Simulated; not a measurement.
# Nb2COS MXene bilayer, like faces together: dipole of the cell against applied field, fitted and tested on a withheld row

System: Nb2COS MXene bilayer, like faces together, 2 S, 4 Nb, 2 C and 2 O in the cell. Cell as run: a = 3.177, b = 3.177, c = 30.647 Å, angles 90.0, 90.0, 120.0°, 10 atoms. From the study “Nb2COS MXene bilayer (like faces together) in a perpendicular field”.

Method: plane-wave DFT, PBE-D3(BJ), built-in PAW; response to a field along the normal, atoms held. The program's warnings: xc potential rough in thin density. There is no gap over 0.03 eV, with or without the field. The main runs have no spin polarisation; a magnetic state could lie lower and would change these results. Spin-orbit coupling is left out.

Computed values, one withheld:

| applied field (V/Å) | dipole of the cell (e·Å) |
| --- | --- |
| -0.05 | -0.0351 |
| 0 | ? |
| 0.05 | 0.0354 |
| 0.1 | 0.0706 |
| 0.2 | 0.1411 |
| 0.3 | 0.2116 |

What dipole of the cell should the row at applied field = 0 V/Å hold? Fit a suitable law to the other rows.

**Law.** In a weak field the induced dipole is proportional to the field, so the points should lie on a straight line whose intercept is the permanent dipole. In symbols, p = c0 + c1 F, with dipole of the cell in e·Å.

**Fit.** Least squares on 5 rows: the means are 0.12 for F and 0.08472 for the value; the sums about the means are Sxx = 0.073 and Sxy = 0.051453. So c1 = Sxy/Sxx = 0.704836 and c0 = 0.08472 − c1 × 0.12 = 1.3973e-4.

| applied field (V/Å) | computed | fit | computed − fit |
| --- | --- | --- | --- |
| -0.05 | -0.0351 | -0.03510 | 0.00000 |
| 0.05 | 0.0354 | 0.03538 | 0.00002 |
| 0.1 | 0.0706 | 0.07062 | -0.00002 |
| 0.2 | 0.1411 | 0.14111 | -0.00001 |
| 0.3 | 0.2116 | 0.21159 | 0.00001 |

The slope, 0.705 e Å²/V, is the response of the cell; times 14.40 eV Å it is a polarisability volume α of 10.1 Å³. Over the cell's area of 8.738 Å², 4πα/A = 14.6 Å, which in a slab model is d (1 − 1/ε).

**Prediction.** At applied field = 0 V/Å the law predicts 0.00014 e·Å. The computed value is 0.0002 e·Å, within one unit of its last digit of the prediction. The row lies between fitted rows, so this is an interpolation. The miss is of the size of the rounding of the printed values.

Wall times in the study that this comes from, which may hold more runs than are used here (PBE-D3(BJ), Nb2CSO, 10 atoms, k-mesh 18×18×1, cutoff 420 eV), all on 4 threads of Intel Xeon Platinum 8488C (Sapphire Rapids), shared host:

| run | runs | wall time |
| --- | --- | --- |
| SCF, bands and DOS | 2 | 31 to 34 s each |
| SCF and bands | 4 | 19 s each |

[Hosts, paths, dates, database ids (printed as entryN), source tags and the programs' standing remarks are cut or masked in the printed files.]

[Maps of the electrostatic potential energy from the program leave out the sawtooth potential of an applied field or a dipole correction, so their vacuum need not be flat; planar profiles and work functions include it.]
